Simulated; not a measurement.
# Gap series from Al(111) / 3.5 Å vacuum / Al(111)

Wanted: the decay constant and apparent barrier from a series of gaps about Al(111) / 3.5 Å vacuum / Al(111).

Program: an electronic-structure code. Level of theory: plane-wave DFT, PBEsol, PAW files; density and current solved under bias between two reservoirs (Landauer), atoms on ideal sites. Results are calculated unless marked as measured.

This is a report of a sequence of runs, with most program output left out.

**1. The starting structure**

The cell holds 22 atoms: 22 Al. Cell: a = 2.862 Å, b = 2.862 Å, c = 64.242 Å, α = 90.0°, β = 90.0°, γ = 120.0°. It derives from Al. Regions: left lead, 11 atoms (11 Al); right lead, 11 atoms (11 Al). Vacuum lies along c.

**2. Gap of 3.5 Å**

The density is solved on a 8×8 mesh with one point along the slab's normal, since vacuum closes the cell; the transmission takes a finer 18×18 mesh, because tunnelling weighs small parts of the zone. The current is taken at 300 K, and the energy step of 0.036 eV resolves that Fermi function; the density is filled with the wider smearing of 0.1 eV, which the coarser mesh needs. The outer part of each lead acts as a reservoir.

s

Contents of input.yaml:

```yaml
crystal:
  lattice:
    - [2.862347037, 0.0, 0.0]
    - [-1.4311735185, 2.4788652485, 0.0]
    - [0.0, 0.0, 64.2419313834]
  atoms:
    - { symbol: Al, position: [0.0, 0.0, 0.1089631001] }
    - { symbol: Al, position: [0.3333333333, 0.6666666667, 0.1453427126] }
    - { symbol: Al, position: [0.6666666667, 0.3333333333, 0.1817223251] }
    - { symbol: Al, position: [0.0, 0.0, 0.2181019376] }
    - { symbol: Al, position: [0.3333333333, 0.6666666667, 0.2544815501] }
    - { symbol: Al, position: [0.6666666667, 0.3333333333, 0.2908611625] }
    - { symbol: Al, position: [0.0, 0.0, 0.327240775] }
    - { symbol: Al, position: [0.3333333333, 0.6666666667, 0.3636203875] }
    - { symbol: Al, position: [0.6666666667, 0.3333333333, 0.4] }
    - { symbol: Al, position: [0.0, 0.0, 0.4363796125] }
    - { symbol: Al, position: [0.3333333333, 0.6666666667, 0.472759225] }
    - { symbol: Al, position: [0.0, 0.0, 0.527240775] }
    - { symbol: Al, position: [0.3333333333, 0.6666666667, 0.5636203875] }
    - { symbol: Al, position: [0.6666666667, 0.3333333333, 0.6] }
    - { symbol: Al, position: [0.0, 0.0, 0.6363796125] }
    - { symbol: Al, position: [0.3333333333, 0.6666666667, 0.672759225] }
    - { symbol: Al, position: [0.6666666667, 0.3333333333, 0.7091388375] }
    - { symbol: Al, position: [0.0, 0.0, 0.7455184499] }
    - { symbol: Al, position: [0.3333333333, 0.6666666667, 0.7818980624] }
    - { symbol: Al, position: [0.6666666667, 0.3333333333, 0.8182776749] }
    - { symbol: Al, position: [0.0, 0.0, 0.8546572874] }
    - { symbol: Al, position: [0.3333333333, 0.6666666667, 0.8910368999] }
kpoints:
  mp_grid: { grid: [8, 8, 1] }
hamiltonian:
  xc: pbesol
scf:
  occupations: { method: fermi_dirac, width: 0.1 }
  max_iter: 80
output:
  current_voltage:
    leads: [[4, 5], [15, 16]]
    bias: [0.25, 0.5, 1.0]
    kmesh: [18, 18]
    de: 0.036
    electrode_ends: [10, 11]
  write_potential: true
  write_density: true
  volumetric_format: npy
  elf: true
```

Command:

```console
$ dft run input.yaml --threads 8 --pin off --max-ram 14336MiB --backend cpu --events-out ev --progress --plain --runs-dir out
```

The job ended after 73 s (8 threads of Arm Neoverse V2, shared host; peak memory 2.4 GiB).

Numbers from this step:

```yaml
free_energy: -11538.6746 eV
energy_at_zero_smearing: -11538.5261 eV
fermi_energy: 5.422 eV
conductance_at_0_v: 6.77e14 S/m²
conductance_at_0_v_per_cell: 0.6198 G₀
current_at_0p25_v: 1.19e-5 A
voltage_drop_at_0p25_v: 0.1273 V
current_at_0p5_v: 2.36e-5 A
voltage_drop_at_0p5_v: 0.2582 V
current_at_1_v: 4.79e-5 A
voltage_drop_at_1_v: 0.5460 V
cell_area: 7.095 Å²
i_v_at_the_lowest_positive_bias_per_cell: 0.6145 G₀
```

Cell area 7.095 Å². Table of current through one cell, I by bias:

| bias (V) | current through one cell, I (μA) |
| --- | --- |
| 0.000 | 0 |
| 0.250 | 11.9 |
| 0.500 | 23.6 |
| 1.000 | 47.9 |

Curves for up to five of the biases; the window between the two Fermi levels is ±V/2. Transmission per spin, zone mean against energy, zero at the mean Fermi level; read off at these points:

| energy (eV) | 0 V | 0.25 V | 0.5 V | 1 V |
| --- | --- | --- | --- | --- |
| -0.792 | - | - | - | 0.586 |
| -0.720 | - | - | - | 0.574 |
| -0.648 | - | - | - | 0.587 |
| -0.540 | - | - | 0.626 | 0.587 |
| -0.468 | - | - | 0.636 | 0.590 |
| -0.396 | - | 0.628 | 0.613 | 0.617 |
| -0.324 | - | 0.644 | 0.631 | 0.604 |
| -0.252 | 0.624 | 0.617 | 0.619 | 0.623 |
| -0.144 | 0.629 | 0.613 | 0.612 | 0.619 |
| -0.072 | 0.603 | 0.601 | 0.594 | 0.595 |
| 0.000 | 0.614 | 0.615 | 0.607 | 0.598 |
| 0.072 | 0.641 | 0.627 | 0.598 | 0.597 |
| 0.144 | 0.651 | 0.652 | 0.616 | 0.616 |
| 0.252 | 0.643 | 0.638 | 0.640 | 0.617 |
| 0.324 | - | 0.662 | 0.649 | 0.638 |
| 0.396 | - | 0.683 | 0.674 | 0.652 |
| 0.468 | - | - | 0.694 | 0.651 |
| 0.540 | - | - | 0.704 | 0.672 |
| 0.648 | - | - | - | 0.673 |
| 0.720 | - | - | - | 0.709 |
| 0.792 | - | - | - | 0.727 |

Table of open channels of the leads at 0 V, zone mean by energy, zero at the Fermi level:

| energy (eV) | channels left | channels right |
| --- | --- | --- |
| -0.288 | 1.24 | 1.24 |
| -0.252 | 1.28 | 1.28 |
| -0.216 | 1.28 | 1.28 |
| -0.180 | 1.35 | 1.35 |
| -0.144 | 1.35 | 1.35 |
| -0.108 | 1.32 | 1.32 |
| -0.072 | 1.32 | 1.32 |
| -0.036 | 1.30 | 1.30 |
| 0.000 | 1.34 | 1.34 |
| 0.036 | 1.37 | 1.37 |
| 0.072 | 1.37 | 1.37 |
| 0.108 | 1.37 | 1.37 |
| 0.144 | 1.37 | 1.37 |
| 0.180 | 1.30 | 1.30 |
| 0.216 | 1.37 | 1.37 |
| 0.252 | 1.37 | 1.37 |
| 0.288 | 1.43 | 1.43 |

The Hartree potential energy less that at 0 V, planar mean by z:

```csv
z (Å),0.25 V (eV),0.5 V (eV),1 V (eV)
2,0.0353,0.0714,0.174
4,0.0807,0.163,0.364
6,0.119,0.235,0.486
8,0.124,0.245,0.496
10,0.120,0.237,0.478
12,0.116,0.228,0.459
14,0.108,0.210,0.422
16,0.0969,0.190,0.383
18,0.0855,0.172,0.347
20,0.0761,0.151,0.299
22,0.0686,0.141,0.292
24,0.0674,0.141,0.293
26,0.0616,0.127,0.258
28,0.0569,0.117,0.237
30,0.0621,0.125,0.246
32,0.0105,0.0198,0.0312
34,-0.0574,-0.114,-0.245
36,-0.0464,-0.0911,-0.197
38,-0.0516,-0.101,-0.214
40,-0.0567,-0.111,-0.246
42,-0.0575,-0.114,-0.249
44,-0.0712,-0.144,-0.304
46,-0.0744,-0.148,-0.308
48,-0.0924,-0.184,-0.384
50,-0.105,-0.208,-0.427
52,-0.114,-0.227,-0.463
54,-0.119,-0.240,-0.489
56,-0.123,-0.243,-0.490
58,-0.124,-0.248,-0.505
60,-0.104,-0.212,-0.422
62,-0.0612,-0.125,-0.237
64,-0.0157,-0.0322,-0.0430
```

Electrostatic potential energy in the ca plane at fractional y = 0.667, with atoms of Al within 0.2 Å of it. With pseudopotentials it is smooth inside the atoms' cores, unlike the true potential.

Ten even steps from '0' (-12 eV) to '9' (10 eV), each cell a mean:
```
57752136887677874114676312578776789999999999
57752136887777874113676212578777789999999999
67764357764235776445787534677522478999999999
78877677730001677667888767775000058999999999
89988888611420478888898888872034027899999999
89988888611530478888998888872044027899999999
88887778730001577777888777874000047999999999
67764457763125776446787545677422478999999999
```
Columns run along c (16.0 Å, from fractional 0.72 to 0.97 of the cell; values clipped at the 3rd and 97th percentile), rows up along a (2.9 Å). Atoms in or near the plane, at fractional coordinates: Al at (0.78, 0.33), Al at (0.89, 0.33).

Valence density in the ca plane at fractional y = 0.667, with atoms of Al within 0.2 Å of it. It is the smooth field of the valence electrons, not physical close to the nuclei.

Values in e/Å³, 5 rows by 16 columns, each cell a mean:
```
0.20 0.21 0.19 0.18 0.20 0.17 0.20 0.21 0.21 0.19 0.17 0.19 0.07 0.01 0.00 0.00
0.18 0.20 0.20 0.19 0.20 0.18 0.21 0.19 0.20 0.20 0.19 0.20 0.08 0.01 0.00 0.00
0.14 0.17 0.19 0.18 0.12 0.20 0.19 0.14 0.17 0.20 0.18 0.11 0.09 0.01 0.00 0.00
0.13 0.16 0.19 0.17 0.10 0.20 0.18 0.13 0.16 0.19 0.17 0.09 0.10 0.01 0.00 0.00
0.17 0.19 0.20 0.19 0.19 0.19 0.21 0.17 0.19 0.20 0.19 0.18 0.09 0.01 0.00 0.00
```
Columns run along c (16.0 Å, from fractional 0.72 to 0.97 of the cell), rows up along a (2.9 Å). Atoms in or near the plane, at fractional coordinates: Al at (0.78, 0.33), Al at (0.89, 0.33).

ELF in the ca plane at fractional y = 0.667, with atoms of Al within 0.2 Å of it. It is the smooth field of the valence electrons, not physical close to the nuclei.

Values, 5 rows by 16 columns, each cell a mean:
```
0.61 0.58 0.50 0.50 0.59 0.47 0.52 0.61 0.58 0.51 0.48 0.68 0.46 0.09 0.01 0.00
0.53 0.58 0.56 0.54 0.56 0.52 0.59 0.53 0.57 0.57 0.52 0.66 0.53 0.11 0.01 0.00
0.33 0.46 0.60 0.41 0.16 0.60 0.58 0.32 0.45 0.61 0.43 0.21 0.62 0.18 0.01 0.00
0.29 0.43 0.59 0.37 0.15 0.60 0.56 0.28 0.42 0.60 0.40 0.20 0.62 0.19 0.01 0.00
0.46 0.55 0.59 0.52 0.43 0.56 0.61 0.46 0.54 0.60 0.52 0.53 0.58 0.13 0.01 0.00
```
Columns run along c (16.0 Å, from fractional 0.72 to 0.97 of the cell), rows up along a (2.9 Å). Atoms in or near the plane, at fractional coordinates: Al at (0.78, 0.33), Al at (0.89, 0.33).

I/V at 0.25 V is 0.6145 G0 per cell.

By hand: at 1 V the transmission averages 0.617 per spin between −V/2 and V/2, so I ≈ G0 T V = 7.748×10⁻⁵ S × 0.617 × 1 V = 4.8e-5 A, against 4.8e-5 A from the program's sum.

**3. The sweep at 4.5 Å, gap width 4.5 A, plane to plane**

The gap changes to 4.5 Å.

4

The cell differs from the one that the last finished run ended in (c 64.242 → 65.242 Å).

Contents of input.yaml:

```yaml
crystal:
  lattice:
    - [2.862347037, 0.0, 0.0]
    - [-1.4311735185, 2.4788652485, 0.0]
    - [0.0, 0.0, 65.2419313834]
  atoms:
    - { symbol: Al, position: [0.0, 0.0, 0.107292961] }
    - { symbol: Al, position: [0.3333333333, 0.6666666667, 0.1431149626] }
    - { symbol: Al, position: [0.6666666667, 0.3333333333, 0.1789369642] }
    - { symbol: Al, position: [0.0, 0.0, 0.2147589658] }
    - { symbol: Al, position: [0.3333333333, 0.6666666667, 0.2505809673] }
    - { symbol: Al, position: [0.6666666667, 0.3333333333, 0.2864029689] }
    - { symbol: Al, position: [0.0, 0.0, 0.3222249705] }
    - { symbol: Al, position: [0.3333333333, 0.6666666667, 0.3580469721] }
    - { symbol: Al, position: [0.6666666667, 0.3333333333, 0.3938689737] }
    - { symbol: Al, position: [0.0, 0.0, 0.4296909752] }
    - { symbol: Al, position: [0.3333333333, 0.6666666667, 0.4655129768] }
    - { symbol: Al, position: [0.0, 0.0, 0.5344870232] }
    - { symbol: Al, position: [0.3333333333, 0.6666666667, 0.5703090248] }
    - { symbol: Al, position: [0.6666666667, 0.3333333333, 0.6061310263] }
    - { symbol: Al, position: [0.0, 0.0, 0.6419530279] }
    - { symbol: Al, position: [0.3333333333, 0.6666666667, 0.6777750295] }
    - { symbol: Al, position: [0.6666666667, 0.3333333333, 0.7135970311] }
    - { symbol: Al, position: [0.0, 0.0, 0.7494190327] }
    - { symbol: Al, position: [0.3333333333, 0.6666666667, 0.7852410342] }
    - { symbol: Al, position: [0.6666666667, 0.3333333333, 0.8210630358] }
    - { symbol: Al, position: [0.0, 0.0, 0.8568850374] }
    - { symbol: Al, position: [0.3333333333, 0.6666666667, 0.892707039] }
kpoints:
  mp_grid: { grid: [8, 8, 1] }
hamiltonian:
  xc: pbesol
scf:
  occupations: { method: fermi_dirac, width: 0.1 }
  max_iter: 80
output:
  current_voltage:
    leads: [[4, 5], [15, 16]]
    bias: [0.25, 0.5, 1.0]
    kmesh: [18, 18]
    de: 0.036
    electrode_ends: [10, 11]
  write_potential: true
  write_density: true
  volumetric_format: npy
```

Run time: 75 s. Hardware: 8 threads; peak memory 2.4 GiB; 8.2 min of CPU time.

This step gave:

- free energy: -11538.4298 eV
- energy at zero smearing: -11538.2782 eV
- Fermi energy: 5.267 eV
- conductance at 0 V: 1.92e14 S/m²
- conductance at 0 V per cell: 0.1755 G₀
- current at 0.25 V: 3.38e-6 A
- voltage drop at 0.25 V: 0.2174 V
- current at 0.5 V: 6.89e-6 A
- voltage drop at 0.5 V: 0.4371 V
- current at 1 V: 1.41e-5 A
- voltage drop at 1 V: 0.8861 V
- I/V at the lowest positive bias, per cell: 0.1744 G₀

Cell area 7.095 Å². Table of current through one cell, I by bias:

```
bias (V)  current through one cell, I (μA)
   0.000                                 0
   0.250                              3.38
   0.500                              6.89
   1.000                              14.1
```

I/V at 0.25 V is 0.1744 G0 per cell, against 0.6145 at 3.5 Å.

**4. The sweep at 5.5 Å, gap width 5.5 A, plane to plane**

The electrodes are moved to 5.5 Å; the physical settings stay.

e

The cell differs from the one that the last finished run ended in (c 65.242 → 66.242 Å).

Contents of input.yaml:

```yaml
crystal:
  lattice:
    - [2.862347037, 0.0, 0.0]
    - [-1.4311735185, 2.4788652485, 0.0]
    - [0.0, 0.0, 66.2419313834]
  atoms:
    - { symbol: Al, position: [0.0, 0.0, 0.1056732473] }
    - { symbol: Al, position: [0.3333333333, 0.6666666667, 0.1409544736] }
    - { symbol: Al, position: [0.6666666667, 0.3333333333, 0.1762356999] }
    - { symbol: Al, position: [0.0, 0.0, 0.2115169261] }
    - { symbol: Al, position: [0.3333333333, 0.6666666667, 0.2467981524] }
    - { symbol: Al, position: [0.6666666667, 0.3333333333, 0.2820793787] }
    - { symbol: Al, position: [0.0, 0.0, 0.3173606049] }
    - { symbol: Al, position: [0.3333333333, 0.6666666667, 0.3526418312] }
    - { symbol: Al, position: [0.6666666667, 0.3333333333, 0.3879230574] }
    - { symbol: Al, position: [0.0, 0.0, 0.4232042837] }
    - { symbol: Al, position: [0.3333333333, 0.6666666667, 0.45848551] }
    - { symbol: Al, position: [0.0, 0.0, 0.54151449] }
    - { symbol: Al, position: [0.3333333333, 0.6666666667, 0.5767957163] }
    - { symbol: Al, position: [0.6666666667, 0.3333333333, 0.6120769426] }
    - { symbol: Al, position: [0.0, 0.0, 0.6473581688] }
    - { symbol: Al, position: [0.3333333333, 0.6666666667, 0.6826393951] }
    - { symbol: Al, position: [0.6666666667, 0.3333333333, 0.7179206213] }
    - { symbol: Al, position: [0.0, 0.0, 0.7532018476] }
    - { symbol: Al, position: [0.3333333333, 0.6666666667, 0.7884830739] }
    - { symbol: Al, position: [0.6666666667, 0.3333333333, 0.8237643001] }
    - { symbol: Al, position: [0.0, 0.0, 0.8590455264] }
    - { symbol: Al, position: [0.3333333333, 0.6666666667, 0.8943267527] }
kpoints:
  mp_grid: { grid: [8, 8, 1] }
hamiltonian:
  xc: pbesol
scf:
  occupations: { method: fermi_dirac, width: 0.1 }
  max_iter: 80
output:
  current_voltage:
    leads: [[4, 5], [15, 16]]
    bias: [0.25, 0.5, 1.0]
    kmesh: [18, 18]
    de: 0.036
    electrode_ends: [10, 11]
  write_potential: true
  write_density: true
  volumetric_format: npy
```

Wall time 72 s (8 threads); peak memory 2.5 GiB; 7.9 min of CPU time.

Numbers from this step:

| Item | Value |
| --- | --- |
| free energy | -11538.3606 eV |
| energy at zero smearing | -11538.2073 eV |
| Fermi energy | 5.127 eV |
| conductance at 0 V | 3.93e13 S/m² |
| conductance at 0 V per cell | 0.03599 G₀ |
| current at 0.25 V | 6.35e-7 A |
| voltage drop at 0.25 V | 0.2442 V |
| current at 0.5 V | 1.30e-6 A |
| voltage drop at 0.5 V | 0.4888 V |
| current at 1 V | 2.63e-6 A |
| voltage drop at 1 V | 0.9795 V |
| I/V at the lowest positive bias, per cell | 0.03276 G₀ |

Cell area 7.095 Å². The current through one cell, I by bias:

| bias (V) | current through one cell, I (μA) |
| --- | --- |
| 0.000 | 0 |
| 0.250 | 0.635 |
| 0.500 | 1.30 |
| 1.000 | 2.63 |

I/V at 0.25 V is 0.03276 G0 per cell, against 0.1744 at 4.5 Å.

**5. Gap of 6.5 Å, plane to plane**

The electrodes are moved to 6.5 Å; the physical settings stay.

The cell differs from the one that the last finished run ended in (c 66.242 → 67.242 Å).

Contents of input.yaml:

```yaml
crystal:
  lattice:
    - [2.862347037, 0.0, 0.0]
    - [-1.4311735185, 2.4788652485, 0.0]
    - [0.0, 0.0, 67.2419313834]
  atoms:
    - { symbol: Al, position: [0.0, 0.0, 0.1041017094] }
    - { symbol: Al, position: [0.3333333333, 0.6666666667, 0.1388582448] }
    - { symbol: Al, position: [0.6666666667, 0.3333333333, 0.1736147802] }
    - { symbol: Al, position: [0.0, 0.0, 0.2083713156] }
    - { symbol: Al, position: [0.3333333333, 0.6666666667, 0.243127851] }
    - { symbol: Al, position: [0.6666666667, 0.3333333333, 0.2778843864] }
    - { symbol: Al, position: [0.0, 0.0, 0.3126409219] }
    - { symbol: Al, position: [0.3333333333, 0.6666666667, 0.3473974573] }
    - { symbol: Al, position: [0.6666666667, 0.3333333333, 0.3821539927] }
    - { symbol: Al, position: [0.0, 0.0, 0.4169105281] }
    - { symbol: Al, position: [0.3333333333, 0.6666666667, 0.4516670635] }
    - { symbol: Al, position: [0.0, 0.0, 0.5483329365] }
    - { symbol: Al, position: [0.3333333333, 0.6666666667, 0.5830894719] }
    - { symbol: Al, position: [0.6666666667, 0.3333333333, 0.6178460073] }
    - { symbol: Al, position: [0.0, 0.0, 0.6526025427] }
    - { symbol: Al, position: [0.3333333333, 0.6666666667, 0.6873590781] }
    - { symbol: Al, position: [0.6666666667, 0.3333333333, 0.7221156136] }
    - { symbol: Al, position: [0.0, 0.0, 0.756872149] }
    - { symbol: Al, position: [0.3333333333, 0.6666666667, 0.7916286844] }
    - { symbol: Al, position: [0.6666666667, 0.3333333333, 0.8263852198] }
    - { symbol: Al, position: [0.0, 0.0, 0.8611417552] }
    - { symbol: Al, position: [0.3333333333, 0.6666666667, 0.8958982906] }
kpoints:
  mp_grid: { grid: [8, 8, 1] }
hamiltonian:
  xc: pbesol
scf:
  occupations: { method: fermi_dirac, width: 0.1 }
  max_iter: 80
output:
  current_voltage:
    leads: [[4, 5], [15, 16]]
    bias: [0.25, 0.5, 1.0]
    kmesh: [18, 18]
    de: 0.036
    electrode_ends: [10, 11]
  write_potential: true
  write_density: true
  volumetric_format: npy
```

Wall time 74 s (8 threads); peak memory 2.5 GiB.

This step gave:

```yaml
free_energy: -11538.3479 eV
energy_at_zero_smearing: -11538.1941 eV
fermi_energy: 4.992 eV
conductance_at_0_v: 7.77e12 S/m²
conductance_at_0_v_per_cell: 0.007112 G₀
current_at_0p25_v: 8.74e-8 A
voltage_drop_at_0p25_v: 0.2482 V
current_at_0p5_v: 1.78e-7 A
voltage_drop_at_0p5_v: 0.4966 V
current_at_1_v: 3.66e-7 A
voltage_drop_at_1_v: 0.9936 V
i_v_at_the_lowest_positive_bias_per_cell: 0.004514 G₀
```

Cell area 7.095 Å². The current through one cell, I by bias:

```csv
bias (V),"current through one cell, I (nA)"
0.000,0
0.250,87.4
0.500,178
1.000,366
```

I/V at 0.25 V is 0.004514 G0 per cell, against 0.03276 at 5.5 Å. The conductance at 0 V is 1.6 times that: the program adds narrow levels between its energy steps, which lift the value at 0 V over the thermal mean of the listed points, 0.0046, and weigh less under bias.

By hand for the two widest gaps: β = ln(0.0328/0.00451) / (6.5 − 5.5) Å = 1.98 Å⁻¹, and ħ²β²/8m = 0.9525 eV Å² × β² = 3.74 eV.

**6. Cost and result by level**

Times are for 8 threads of Arm Neoverse V2, shared host. The series side by side:

```
no.  gap width (A, plane to plane)  I/V at the lowest positive bias, per cell (G₀)  current at 0.25 V (A)  current at 0.5 V (A)  time  memory (GiB)
  1                            3.5                                          0.6145                1.19e-5               2.36e-5  73 s           2.4
  2                            4.5                                          0.1744                3.38e-6               6.89e-6  75 s           2.4
  3                            5.5                                         0.03276                6.35e-7               1.30e-6  72 s           2.5
  4                            6.5                                        0.004514                8.74e-8               1.78e-7  74 s           2.5
```

The runs together. Table of transmission per spin at 0 V, zone mean by energy, zero at the Fermi level:

```
energy (eV)    3.5    4.5     5.5      6.5
     -0.288  0.636  0.162  0.0272  0.00338
     -0.252  0.624  0.166  0.0271  0.00347
     -0.216  0.614  0.161  0.0276  0.00358
     -0.180  0.611  0.162  0.0282  0.00371
     -0.144  0.629  0.165  0.0290  0.00385
     -0.108  0.604  0.165  0.0296  0.00399
     -0.072  0.603  0.166  0.0303  0.00413
     -0.036  0.602  0.168  0.0311  0.00428
      0.000  0.614  0.173  0.0323  0.00446
      0.036  0.636  0.177  0.0649  0.00504
      0.072  0.641  0.191  0.0338  0.00479
      0.108  0.643  0.183  0.0370  0.00532
      0.144  0.651  0.185  0.0356  0.00515
      0.180  0.625  0.188  0.0363  0.00533
      0.216  0.629  0.189  0.0374  0.00553
      0.252  0.643  0.216  0.0385  0.00575
      0.288  0.660  0.199  0.0598  0.00616
```

**7. Results**

| Property | Result |
| --- | --- |
| I/V at 0.25 V, gap 3.5 Å | 0.6145 G0 per cell |
| I/V at 0.25 V, gap 4.5 Å | 0.1744 G0 per cell |
| I/V at 0.25 V, gap 5.5 Å | 0.03276 G0 per cell |
| I/V at 0.25 V, gap 6.5 Å | 0.004514 G0 per cell |
| decay constant β over all gaps | 1.64 Å⁻¹ |
| decay constant β between the two widest gaps | 1.98 Å⁻¹ |
| apparent barrier ħ²β²/8m from the widest gaps | 3.74 eV |

What this shows: Between the two widest gaps the current (at 0.25 V) falls by a factor of 7.3 per ångström (β = 2.0 Å⁻¹), an apparent barrier of 3.7 eV. The gaps are counted from plane to plane of nuclei. Over all gaps β is 1.6 Å⁻¹, lower, since the current saturates towards contact (0.61 G0 per cell at 3.5 Å). An apparent barrier under the work function is expected while the two surface potentials overlap. The conductance at 0 V is 1.6 times I/V at 6.5 Å. At 6.5 Å the program adds narrow levels between its energy steps, which lift the value at 0 V over the thermal mean of the listed points, 0.0046, and weigh less under bias. The decay is taken from the current. At 1 V the share of the bias that falls between the cuts in the two leads rises from 55 % at 3.5 Å to 99.4 % at 6.5 Å. On every other k-point the current at 4.5 Å differs by up to 3.3 % (at 0.25 V), a sign, though no proof, that the mesh serves.

[Logs are printed without paths, hosts, clocks, repeated set-up lines and the standing remarks that a program may print on its own settings, such as how far it seeks lower states.]

[Hosts, paths, dates, database ids (printed as entryN), source tags and the programs' standing remarks are cut or masked in the printed files.]
